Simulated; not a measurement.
# Gaps and forces of liquid aqueous KCl at 333 K (171 atoms) up the ladder of functionals, part 3 of 3

Wanted: a ladder of functionals for liquid aqueous KCl at 333 K (171 atoms) at one geometry.

Kohn-Sham DFT, PBE, PAW (set soft_2), plane waves.

The cell: 53 O, 106 H, 6 K and 6 Cl. The network of contacts between molecules at the start is that of the classical potential that made the cell. The functional has no dispersion term. The Brillouin zone is sampled at Γ only, in a cell whose shortest periodic width is 12 Å.

So far. Step 5 (Functional LDA): Forces differ from the reference by 167 meV/Å r.m.s., 32 % of their size; the pressure by -1.9 GPa and the gap by -0.35 eV. Step 6 (Functional PBE0): Forces differ from the reference by 347 meV/Å r.m.s., 66 % of their size; the pressure by -1.9 GPa and the gap by +2.6 eV.

### 7. Functional PBEsol

PBEsol restores the gradient expansion of exchange for slowly varying densities and usually gives shorter bonds in solids than PBE.

This step: Kohn-Sham DFT, PBEsol, PAW (set soft_2), plane waves.

The input, input.yaml:

```yaml
crystal:
  lattice:
    - [12.48006, 0.0, 0.0]
    - [0.0, 12.48006, 0.0]
    - [0.0, 0.0, 12.48006]
  atoms:
    [... the 171 atom lines of step 2 ...]
kpoints:
  mp_grid: { grid: [1, 1, 1] }
hamiltonian:
  xc: pbesol
scf:
  occupations: { method: gaussian, width: 0.025 }
output:
  forces: true
  stress: true
  populations: true
  dos:
    method: { smearing: { sigma: 0.08 } }
    de: 0.1
    projected: { site_lists: { Cl: [Cl], H: [H], K: [K], O: [O] } }
  eigenvalues: true
```

Command:

```console
$ dft run input.yaml --threads 10 --pin off --max-ram 102400MiB --backend cuda --events-out ev --progress --plain --runs-dir out
```

Numbers of over 12 decimals in the logs are rounded to 6 here.

Output:

```text
[...]
GPU FFT provider: cuFFT
GPU libraries: cuBLAS 13.8.2, cuFFT 12.4.0, cuSOLVER 12.3.4
Crystal: 171 atoms, lattice volume = 1943.793 Å³
Basis set: ecut = 420 eV, 37993 PW (Γ), exchange–correlation on 180×180×180 points (8 copies of the dense FFT grid, shifted against one another)
Bands: 431, of which v1, the nominal top of the filled ones, is band 260 counted from 1 (259 counted from 0)
Symmetry: 1 space group operations
[...]
k-points: 1
[...]
GPU buffer pool allocated for 729000 grid points (all kernels)
[...]
SCF iter   1: F=—  HF=-46889.496638 eV  |F-HF|=—  |Δ(HF+E_count)|=         —  Δρ=5.69e-3  dr2=5.04e-1  ethr=1.77e-3  ⟨swp⟩=6.0  Hψ=2005  notcnv=0  defer=105
[...]
SCF iter   8: F=—  HF=-46889.324450 eV  |F-HF|=—  |Δ(HF+E_count)|=   3.79e-6  Δρ=6.59e-6  dr2=6.69e-7  ethr=4.17e-10  ⟨swp⟩=2.0  Hψ=520  notcnv=0  defer=165
SCF iter   9: F=-46889.324450 eV  HF=-46889.324450 eV  |F-HF|=2.11e-8  |Δ(HF+E_count)|=   1.72e-7  Δρ=2.05e-6  dr2=7.79e-8  ethr=1.92e-11  ⟨swp⟩=15.0  Hψ=3014  notcnv=0
SCF 1 converged in 9 iterations: F = -46889.324450 eV  dr2 = 7.79e-8
[...]
SCF converged after 9 iterations
Free energy (F): -46889.324450 eV
[...]
Internal energy: -46889.324450 eV  (E = F + TS)
E sigma→0 (E₀):  -46889.324450 eV
Fermi energy:    0.590297 eV
[...]
Σ components = -46889.324450   (vs F -46889.324450, Δ=0.00e0)
--- Forces (eV/Å), atoms counted from 1 ---
  atom   1  O     -0.08194143     0.51689017    -0.58389272
  atom   2  H     -0.43894045    -0.07420686    -0.39915645
  atom   3  H      0.26201746    -0.19402926     0.40655354
  atom   4  O      0.20928484    -0.44024665     0.66889986
[...]
atom 171  Cl     0.21253831     0.18325638     0.20473873
  max |Σ_I F_I| component: 5.95e-5 eV/Å
--- Stress (GPa, compression-positive) ---
       -2.415215      -0.136387      -0.111762
       -0.136387      -2.229175      -0.195775
       -0.111762      -0.195775      -2.002364
  P = ⅓ Tr σ = -2.2156 GPa (-22.156 kbar)
--- Band table (eV) ---
[...]
--- Löwdin populations: 171 sites ---
  site symbol       q [e]
     0      O      6.7293
     1      H      0.6565
     2      H      0.6389
[...]
170     Cl      7.6258
  spilling = 0.009505 (of n_electrons = 520.000000)
```

The job ended after 2.7 s (1 × NVIDIA H100 80GB HBM3 with 10 threads of AMD EPYC 7R13 (Zen 3), shared host; peak memory 1.3 GiB; 5.5 s of CPU time).

That memory is the host's; the program planned up to 5.1 GiB on the GPU.

Forces differ from the reference by 98 meV/Å r.m.s., 19 % of their size; the pressure by -0.67 GPa and the gap by -0.063 eV.

### 8. Functional B3LYP

B3LYP mixes in a fifth of exact exchange at all ranges, with LYP correlation.

This step: Kohn-Sham DFT, B3LYP, PAW (set soft_2), plane waves.

Edit input.yaml of step 7 so:

```diff
@@ -10,3 +10,3 @@
 hamiltonian:
-  xc: pbesol
+  xc: b3lyp
 scf:
```

Output:

```text
[...]
GPU FFT provider: cuFFT
GPU libraries: cuBLAS 13.8.2, cuFFT 12.4.0, cuSOLVER 12.3.4
Crystal: 171 atoms, lattice volume = 1943.793 Å³
Basis set: ecut = 420 eV, 37993 PW (Γ), exchange–correlation on 180×180×180 points (8 copies of the dense FFT grid, shifted against one another)
Bands: 431, of which v1, the nominal top of the filled ones, is band 260 counted from 1 (259 counted from 0)
Symmetry: 1 space group operations
[...]
k-points: 1
[...]
GPU buffer pool allocated for 729000 grid points (all kernels)
[...]
SCF iter   1: F=—  HF=-48472.891986 eV  |F-HF|=—  |Δ(HF+E_count)|=         —  Δρ=2.16e-1  dr2=8.88e2  ethr=1.77e-3  ⟨swp⟩=20.0  Hψ=2844  notcnv=3
[...]
SCF iter  16: F=—  HF=-47671.298586 eV  |F-HF|=—  |Δ(HF+E_count)|=   2.52e-3  Δρ=5.43e-4  dr2=3.43e-3  ethr=2.82e-6  ⟨swp⟩=6.0  Hψ=750  notcnv=0  defer=4
SCF iter  17: F=-47671.297655 eV  HF=-47671.298188 eV  |F-HF|=5.33e-4  |Δ(HF+E_count)|=   3.98e-4  Δρ=3.25e-4  dr2=1.19e-3  ethr=6.59e-7  ⟨swp⟩=5.0  Hψ=724  notcnv=0  defer=4
SCF 1 stopped early in 17 iterations: F = -47671.297655 eV  dr2 = 1.19e-3
[...]
GPU FFT provider: cuFFT
GPU libraries: cuBLAS 13.8.2, cuFFT 12.4.0, cuSOLVER 12.3.4
[...]
GPU buffer pool allocated for 729000 grid points (all kernels)
[...]
Frozen-core exchange: fock
SCF iter   1: F=—  HF=-47692.806494 eV  |F-HF|=—  |Δ(HF+E_count)|=         —  Δρ=4.08e-3  dr2=2.26e-1  ethr=2.28e-6  ⟨swp⟩=15.0  Hψ=2386  notcnv=0
[...]
SCF iter   6: F=—  HF=-47692.825514 eV  |F-HF|=—  |Δ(HF+E_count)|=   1.11e-3  Δρ=1.31e-4  dr2=2.53e-4  ethr=1.19e-7  ⟨swp⟩=8.0  Hψ=951  notcnv=0  defer=2
SCF iter   7: F=-47692.825432 eV  HF=-47692.825452 eV  |F-HF|=2.04e-5  |Δ(HF+E_count)|=   6.16e-5  Δρ=4.08e-5  dr2=3.08e-5  ethr=4.44e-8  ⟨swp⟩=4.0  Hψ=892  notcnv=0
SCF 2 stopped early in 7 iterations: F = -47692.825432 eV  dr2 = 3.08e-5
[...]
hybrid outer 1: dexx = +9.823e-2 eV, tail = 1.35e-4 eV
GPU FFT provider: cuFFT
GPU libraries: cuBLAS 13.8.2, cuFFT 12.4.0, cuSOLVER 12.3.4
GPU buffer pool allocated for 729000 grid points (all kernels)
[...]
Frozen-core exchange: fock
SCF iter   1: F=—  HF=-47692.825093 eV  |F-HF|=—  |Δ(HF+E_count)|=         —  Δρ=2.34e-5  dr2=4.38e-6  ethr=1.30e-7  ⟨swp⟩=20.0  Hψ=1457  notcnv=1
[...]
SCF iter   5: F=—  HF=-47692.825096 eV  |F-HF|=—  |Δ(HF+E_count)|=   9.18e-8  Δρ=1.25e-6  dr2=2.14e-8  ethr=5.75e-12  ⟨swp⟩=11.0  Hψ=1263  notcnv=0  defer=9
SCF iter   6: F=-47692.825096 eV  HF=-47692.825096 eV  |F-HF|=3.20e-9  |Δ(HF+E_count)|=   5.61e-9  Δρ=5.23e-7  dr2=4.00e-9  ethr=3.96e-12  ⟨swp⟩=6.0  Hψ=821  notcnv=0  defer=5
SCF 3 converged in 6 iterations: F = -47692.825096 eV  dr2 = 4.00e-9
[...]
Free energy (F): -47692.825096 eV
Frozen-core exchange: fock
[...]
Internal energy: -47692.825096 eV  (E = F + TS)
E sigma→0 (E₀):  -47692.825096 eV
Fermi energy:    0.160009 eV
[...]
Σ components = -47692.825096   (vs F -47692.825096, Δ=0.00e0)
--- Forces (eV/Å), atoms counted from 1 ---
  atom   1  O     -0.51495956    -0.01421202    -0.20492263
  atom   2  H     -0.73726241     0.35504686    -0.98249301
  atom   3  H      0.95732760     0.04834229     0.58416922
  atom   4  O     -0.29287145    -0.79114629     0.11982470
[...]
atom 171  Cl     0.24151295     0.20407681     0.15833595
  max |Σ_I F_I| component: 2.48e-4 eV/Å
--- Stress (GPa, compression-positive) ---
       -3.080442      -0.216373      -0.091452
       -0.216373      -2.745703      -0.111016
       -0.091452      -0.111016      -2.484248
  P = ⅓ Tr σ = -2.7701 GPa (-27.701 kbar)
--- Band table (eV) ---
[...]
--- Löwdin populations: 171 sites ---
  site symbol       q [e]
     0      O      6.7463
     1      H      0.6466
     2      H      0.6304
[...]
170     Cl      7.6569
  spilling = 0.009424 (of n_electrons = 520.000000)
```

Elapsed: 25 s, on 1 × NVIDIA H100 80GB HBM3 with 10 threads; peak memory 5.2 GiB.

That memory is the host's; the program planned up to 5.8 GiB on the GPU.

Forces differ from the reference by 314 meV/Å r.m.s., 60 % of their size; the pressure by -1.2 GPa and the gap by +2.0 eV.

### 9. Cost against change

Each row is set against the plane-wave reference (Kohn-Sham DFT, PBE, PAW (set soft_2), plane waves; r.m.s. force component 0.527 eV/Å). Times are for 1 × NVIDIA H100 80GB HBM3 with 10 threads of AMD EPYC 7R13 (Zen 3), shared host. The reference's time includes grids, which some other runs skip.

| run | Δ force, r.m.s. (meV/Å) | share of r.m.s. force (%) | Δ pressure (GPa) | Δ gap (eV) | cycles | time | host memory (GiB) | planned on the GPU (GiB) |
| --- | --- | --- | --- | --- | --- | --- | --- | --- |
| reference | - | - | - | - | 9 | 3.5 s | 1.3 | 5.1 |
| functional HSE06 | 346 | 65.6 | -1.92 | 1.80 | 15 | 25 s | 5.1 | 5.8 |
| functional r2SCAN (500 eV) | 256 | 48.6 | -2.02 | 0.610 | 9 | 3.8 s | 1.6 | 5.9 |
| functional LDA | 167 | 31.7 | -1.86 | -0.346 | 10 | 2.5 s | 1.3 | 5.1 |
| functional PBE0 | 347 | 65.8 | -1.94 | 2.57 | 16 | 25 s | 5.1 | 5.8 |
| functional PBEsol | 97.6 | 18.5 | -0.670 | -0.0634 | 9 | 2.7 s | 1.3 | 5.1 |
| functional B3LYP | 314 | 59.6 | -1.22 | 2.02 | 30 | 25 s | 5.2 | 5.8 |

### 10. The reference in detail

With the settings judged, the reference run is read for its physics.

Length of the force by element:

| element | coordination | atoms | mean length of the force (eV/Å) | spread | least | most |
| --- | --- | --- | --- | --- | --- | --- |
| Cl | all | 6 | 0.436 | 0.134 | 0.244 | 0.613 |
| H | all | 106 | 0.985 | 0.271 | 0.391 | 1.59 |
| K | all | 6 | 0.310 | 0.155 | 0.140 | 0.629 |
| O | all | 53 | 0.692 | 0.292 | 0.129 | 1.36 |

Löwdin charges by element (they lack the spilled electrons, 0.029 e an atom on average):

| element | coordination | atoms | mean charge (e) | spread | least | most |
| --- | --- | --- | --- | --- | --- | --- |
| Cl | all | 6 | -0.565 | 0.0389 | -0.635 | -0.507 |
| H | all | 106 | 0.382 | 0.0134 | 0.345 | 0.418 |
| K | all | 6 | 0.837 | 0.0069 | 0.831 | 0.850 |
| O | all | 53 | -0.701 | 0.032 | -0.785 | -0.619 |

Density of states as counts of states in windows of 1 eV (from the Fermi level), total and the larger projections:

| from (eV) | to (eV) | total | O p | H s | Cl p |
| --- | --- | --- | --- | --- | --- |
| -10 | -9 | 48.6 | 33.1 | 14.3 | 0.2 |
| -9 | -8 | 51.6 | 35.3 | 14.9 | 0.3 |
| -8 | -7 | 3.8 | 2.6 | 1.1 | 0.0 |
| -7 | -6 | 18.8 | 14.5 | 1.9 | 0.2 |
| -6 | -5 | 45.6 | 35.7 | 3.5 | 1.1 |
| -5 | -4 | 42.8 | 36.1 | 1.8 | 1.0 |
| -4 | -3 | 74.7 | 60.2 | 0.5 | 12.4 |
| -3 | -2 | 63.0 | 43.3 | 0.4 | 18.5 |
| -2 | -1 | 3.2 | 3.1 | 0.0 | 0.0 |
| -1 | 1 | 0.0 | 0.0 | 0.0 | 0.0 |
| 1 | 2 | 1.9 | 0.1 | 0.9 | 0.0 |
| 2 | 3 | 0.7 | 0.1 | 0.4 | 0.0 |
| 3 | 4 | 15.0 | 1.3 | 7.6 | 0.2 |
| 4 | 5 | 25.3 | 2.2 | 12.0 | 0.3 |

The curve was stored every 0.100 eV, coarse against its broadening of 0.08 eV, so these counts are rough.

Between -26 and -10 eV lie 156 more states.

The levels nearest the highest filled one (over half full), pooled over k-points and spins:

| level less the highest filled one (eV) | occupation |
| --- | --- |
| -0.520 | 2 |
| -0.507 | 2 |
| -0.220 | 2 |
| -0.175 | 2 |
| -0.104 | 2 |
| 0 | 2 |
| 3.81 | 0 |
| 4.93 | 0 |
| 5.00 | 0 |
| 5.06 | 0 |
| 5.16 | 0 |
| 5.29 | 0 |

Electrostatic potential energy in the ac plane at fractional y = 0.111, with atoms of H and O and K and Cl within 0.2 Å of it. With pseudopotentials it is smooth inside the atoms' cores, unlike the true potential.

Ten even steps from '0' (-36 eV) to '9' (6 eV), each cell a mean:
```
00006999999999999999999999999999997
30037999999999887889999999999999998
87789999999998644688999999999999999
99999999999998633578999999999999999
99999999999998876789999864479999999
99999999999999999999999600027999999
99999998657999999999999610028999999
99999875001799999878778875689999999
99999854103899997103138999999999999
99999988889999998546789999999999999
99999999999988899999999999999999999
99999999998743478999999999999999999
89999999987300037999999999999999998
48999999987300047899999998889999984
27899999998754578999999866579999972
48899999999988899999998200689999985
89999999999999999999998301799999999
99999999999999998888899888999997789
99999888999999998799999999999982179
99999878999999998999999999999940389
99999989999999999999999999999952478
99999999999999999999999999999998658
88899999999999999999999999999999888
52258999999999999999999999999999998
```
Columns run along a (12.5 Å; values clipped at the 3rd and 97th percentile), rows up along c (12.5 Å). Atoms in or near the plane, at fractional coordinates: H at (0.99, 0.40), H at (0.91, 0.22), O at (0.26, 0.66), H at (0.59, 0.64), K at (0.38, 0.45), Cl at (0.73, 0.75).

Valence density in the ac plane at fractional y = 0.111, with atoms of H and O and K and Cl within 0.2 Å of it. It is the smooth field of the valence electrons, not physical close to the nuclei.

Ten steps, logarithmic in the rise over the least value, from '0' (0.0 e/Å³) to '9' (6.2 e/Å³), each cell a mean:
```
76675310000000000000000000000000135
67765311100001233210000000000000124
45543112211012466531000000000000013
12111012221012566531001123321100011
00000001111001344320012456653210011
00000001232100011100013576665210000
00000124675310001222113576665210000
00001246998521024555432356543100000
01111357898521136887652222221000000
01111123454310125776431000000000000
00100001111122222333110000000000000
00000000002466642110000000000000000
11000000013688863100000000000000001
53100000013688863100001123210000135
75210000001456531000013566531000247
75310011100112111000125898631001256
43210111110000123321125798531001234
21100111100000245543112454310123322
00000122100001245542100111001246642
00001233210001234321000000002478752
10001233210001222210000000002477653
11111233210011222100000000001244543
34432111100001111000000000000011222
66664210000000000000000000000000124
```
Columns run along a (12.5 Å), rows up along c (12.5 Å). Atoms in or near the plane, at fractional coordinates: H at (0.99, 0.40), H at (0.91, 0.22), O at (0.26, 0.66), H at (0.59, 0.64), K at (0.38, 0.45), Cl at (0.73, 0.75).

Mean Löwdin charges: Cl -0.56, H +0.38, K +0.84, O -0.70 e (they miss 0.96 % of the electrons, so they add up to more than the cell's charge). The largest share in the top eV of filled states is O p (70 % of the projected weight), and in the lowest eV of empty states H s (49 % of the projected weight).

### 11. Local order

These statistics describe the geometry on which the runs were made.

Density 1.20 g/cm³, 11.37 Å³ an atom.

Pair distribution functions g(r), in bins of 0.2 Å:

| r (Å) | total | H-H | H-O | H-Cl | H-K | O-O | O-Cl |
| --- | --- | --- | --- | --- | --- | --- | --- |
| 0.90 | 3.28 | 0.00 | 8.55 | 0.00 | 0.00 | 0.00 | 0.00 |
| 1.10 | 2.37 | 0.00 | 6.15 | 0.00 | 0.00 | 0.00 | 0.00 |
| 1.30 | 0.00 | 0.00 | 0.00 | 0.00 | 0.00 | 0.00 | 0.00 |
| 1.50 | 0.00 | 0.00 | 0.00 | 0.00 | 0.00 | 0.00 | 0.00 |
| 1.70 | 1.49 | 2.81 | 1.08 | 0.00 | 0.00 | 0.00 | 0.00 |
| 1.90 | 0.53 | 0.34 | 0.94 | 0.97 | 0.00 | 0.00 | 0.00 |
| 2.10 | 0.58 | 0.81 | 0.41 | 2.43 | 0.00 | 0.00 | 0.00 |
| 2.30 | 0.66 | 1.34 | 0.11 | 2.33 | 0.00 | 0.00 | 0.00 |
| 2.50 | 0.53 | 0.91 | 0.26 | 1.14 | 0.00 | 0.08 | 0.00 |
| 2.70 | 0.78 | 0.85 | 0.36 | 0.52 | 0.33 | 2.26 | 0.00 |
| 2.90 | 1.02 | 0.79 | 0.89 | 0.14 | 1.62 | 1.91 | 1.12 |
| 3.10 | 1.13 | 0.83 | 1.42 | 0.37 | 1.50 | 0.85 | 2.54 |
| 3.30 | 1.16 | 0.88 | 1.39 | 0.33 | 2.11 | 1.07 | 2.25 |
| 3.50 | 1.21 | 1.00 | 1.35 | 1.48 | 1.41 | 1.35 | 1.41 |
| 3.70 | 1.05 | 1.12 | 1.01 | 1.45 | 1.59 | 0.80 | 0.54 |
| 3.90 | 1.25 | 1.41 | 1.19 | 1.12 | 1.61 | 1.12 | 0.79 |
| 4.10 | 1.01 | 1.04 | 0.99 | 1.45 | 0.94 | 1.04 | 0.43 |
| 4.30 | 1.01 | 0.86 | 1.07 | 1.12 | 0.59 | 1.22 | 1.83 |
| 4.50 | 0.97 | 1.01 | 0.94 | 1.14 | 0.90 | 0.84 | 1.67 |
| 4.70 | 0.91 | 0.94 | 0.87 | 0.66 | 1.09 | 1.07 | 0.66 |
| 4.90 | 0.99 | 1.00 | 1.00 | 1.11 | 0.76 | 0.76 | 1.42 |
| 5.10 | 0.94 | 1.00 | 0.86 | 1.03 | 1.08 | 0.85 | 1.12 |
| 5.30 | 1.01 | 0.97 | 0.96 | 1.12 | 1.17 | 1.12 | 1.04 |
| 5.50 | 0.98 | 0.89 | 1.08 | 1.04 | 0.89 | 0.85 | 0.96 |
| 5.70 | 1.01 | 1.03 | 0.97 | 0.86 | 1.39 | 0.95 | 0.90 |
| 5.90 | 0.94 | 0.98 | 0.92 | 0.73 | 1.09 | 0.93 | 0.77 |
| 6.10 | 0.98 | 0.98 | 0.92 | 1.11 | 1.14 | 1.07 | 1.11 |

Bonds by pair of elements; cutoffs follow the first minimum of g(r), held within bounds set by covalent radii, and pairs that aren't listed don't count as bonded:

| pair A-B | cutoff (Å) | bonds | mean length (Å) | spread (Å) | shortest (Å) | B about A | A about B |
| --- | --- | --- | --- | --- | --- | --- | --- |
| H-O | 1.21 | 106 | 1 | 0 | 1 | 1 | 2 |
| O-K | 3.27 | 31 | 2.88 | 0.162 | 2.58 | 0.585 | 5.17 |
| Cl-K | 3.62 | 5 | 3.15 | 0.073 | 3.03 | 0.833 | 0.833 |

The cutoff for O-K falls short of the minimum of g(r), so counts run low and odd coordinations can be artefacts.

How many atoms have how many bonded neighbours:

| element | mean | 0 | 1 | 2 | 3 | 4 | 5 | 6 | 7 |
| --- | --- | --- | --- | --- | --- | --- | --- | --- | --- |
| Cl | 0.833 | 2 | 3 | 1 | 0 | 0 | 0 | 0 | 0 |
| H | 1 | 0 | 106 | 0 | 0 | 0 | 0 | 0 | 0 |
| K | 6 | 0 | 0 | 0 | 0 | 0 | 1 | 4 | 1 |
| O | 2.58 | 0 | 0 | 25 | 25 | 3 | 0 | 0 | 0 |

Hydrogen bonds between water molecules (O–O under 3.5 Å, H–O···O angle under 30°):

| hydrogen bonds to other water | molecules |
| --- | --- |
| 0 | 2 |
| 1 | 9 |
| 2 | 17 |
| 3 | 16 |
| 4 | 7 |
| 5 | 1 |
| 6 | 1 |

First shells of the ions:

| ion | count | shell | mean number |
| --- | --- | --- | --- |
| K | 6 | water O within 3.6 A | 6.17 |

The 53 water molecules hold 2.45 hydrogen bonds each to other water on average, with a mean O–O distance of 2.85 Å. Ion shells in this frame: K 6.2 (water O within 3.6 Å).

Local excerpt of 12 atoms (numbers count through the whole input) about H95, which bears the longest force; x, y, z are measured from there.

| atom | x | y | z | distance (Å) | bonds | Löwdin charge (e) | Fx | Fy | Fz (eV/Å) |
| --- | --- | --- | --- | --- | --- | --- | --- | --- | --- |
| H95 | 0.00 | 0.00 | 0.00 | 0.00 | 1 | 0.37 | 0.69 | -1.23 | -0.73 |
| O94 | 0.70 | -0.68 | -0.22 | 1.00 | 3 | -0.74 | -0.27 | 0.98 | 0.42 |
| H96 | 0.49 | -1.09 | -1.11 | 1.63 | 1 | 0.38 | -0.64 | 0.26 | 0.75 |
| H135 | -2.20 | 0.17 | 0.14 | 2.21 | 1 | 0.37 | 0.12 | -0.14 | -0.98 |
| H90 | -0.94 | 1.57 | 1.56 | 2.40 | 1 | 0.39 | -0.51 | 0.29 | -0.18 |
| O133 | -2.30 | -0.42 | -0.66 | 2.43 | 2 | -0.73 | -0.26 | 0.11 | 0.26 |
| H134 | -1.96 | 0.05 | -1.47 | 2.45 | 1 | 0.38 | -0.21 | 0.18 | 0.70 |
| H108 | -0.24 | -0.07 | 2.48 | 2.49 | 1 | 0.38 | 0.46 | -0.46 | 0.39 |
| O88 | -1.62 | 0.87 | 1.74 | 2.53 | 2 | -0.67 | -0.28 | -0.19 | 0.46 |
| O31 | -0.07 | 2.75 | 0.54 | 2.80 | 2 | -0.72 | 0.71 | 0.10 | 0.19 |
| K160 | 2.56 | 1.06 | -0.65 | 2.84 | 5 | 0.83 | 0.20 | 0.13 | -0.15 |
| H84 | 0.09 | 1.73 | -2.38 | 2.95 | 1 | 0.38 | 0.61 | 0.20 | -0.76 |

The column of bonds counts only the pairs H-O within 1.21 Å, O-K within 3.27 Å, Cl-K within 3.62 Å; other neighbours, such as metal atoms beside each other in a compound, aren't counted, and periodic images can show an atom twice.

### 12. Summary of results

```
free energy per atom                             : -277.7932 eV/atom
pressure                                         : -1.545 GPa
r.m.s. force component                           : 0.527 eV/Å
gap (highest filled to lowest empty level) : 3.813 eV
wall time of the 7 DFT runs                      : 87 s
```

In words: In order of size, the gap is 3.47 eV (LDA), 3.75 eV (PBEsol), 3.81 eV (PBE), 4.42 eV (r2SCAN), 5.61 eV (HSE06), 5.83 eV (B3LYP) and 6.38 eV (PBE0). Among the changes of functional, dispersion, potentials or spin set against this reference, functional PBE0 moves the forces most, by 347 meV/Å r.m.s. (66 %). The gap changes by +1.80 eV with HSE06.

The highest filled and lowest empty levels differ by 3.81 eV (at Γ alone); a semilocal functional tends to put such gaps too low. In a disordered cell it changes from sample to sample and from frame to frame. The 53 water molecules hold 2.45 hydrogen bonds each to other water on average, with a mean O–O distance of 2.85 Å.

Caveats: The force components of 0.53 eV/Å r.m.s. come partly from thermal motion and partly from the difference between the classical potential and DFT, above all in bond lengths inside molecules. The pressure of -1.5 GPa is that of one thermal frame, in which the classical model's bond lengths enter as well as the volume, without the kinetic term and with the strain of bonds inside molecules.

[Logs are printed without paths, hosts, clocks, repeated set-up lines and the standing remarks that a program may print on its own settings, such as how far it seeks lower states.]

[Hosts, paths, dates, database ids (printed as entryN), source tags and the programs' standing remarks are cut or masked in the printed files.]
